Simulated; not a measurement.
Rows from a G0W0 calculation on SiSe2 (1T monolayer) (G0W0 on PBE, plane waves, PAW; PAW set soft_1; 3×3×1 mesh, 277 empty bands, screening to 54 eV, PAW set soft_1 files), in eV. Spin-orbit coupling is left out.

| row | Σx | Σc | Vxc | Z |
| --- | --- | --- | --- | --- |
| A | -9.71 | -3.86 | -14.15 | 0.73 |
| B | -8.30 | -4.51 | -13.41 | 0.72 |
| C | -17.73 | 2.21 | -15.37 | 0.72 |
| D | -17.62 | 2.21 | -15.26 | 0.72 |
| E | -7.11 | -4.25 | -11.79 | 0.74 |
| F | -9.27 | -3.53 | -13.24 | 0.73 |

Which rows are filled states and which are empty ones, and how can one tell?

Filled: C and D. Empty: A, B, E and F. The sign of Σc tells: for a filled state bare exchange, which holds its interaction with itself, lies below Vxc (Σx − Vxc is -2.4 eV or lower here) and screening gives part back as a positive Σc. For an empty state Σx lies above Vxc (+4.0 eV or more) and the Coulomb hole leaves Σc negative.

Measured cost: 15 s on 4 threads of Arm Neoverse V1, shared host (G0W0, PBE, SiSe2, 3 atoms, k-mesh 3×3×1, cutoff 420 eV, 277 empty bands, screening cutoff 54 eV, contour deformation).

[Runs of the session that timed out or met a known fault of the program may be left out.]

[Cells called generated may have been cut or substituted from an entry of the Crystallography Open Database or the Materials Project.]

[Hosts, paths, dates, database ids (printed as entryN), source tags and the programs' standing remarks are cut or masked in the printed files.]
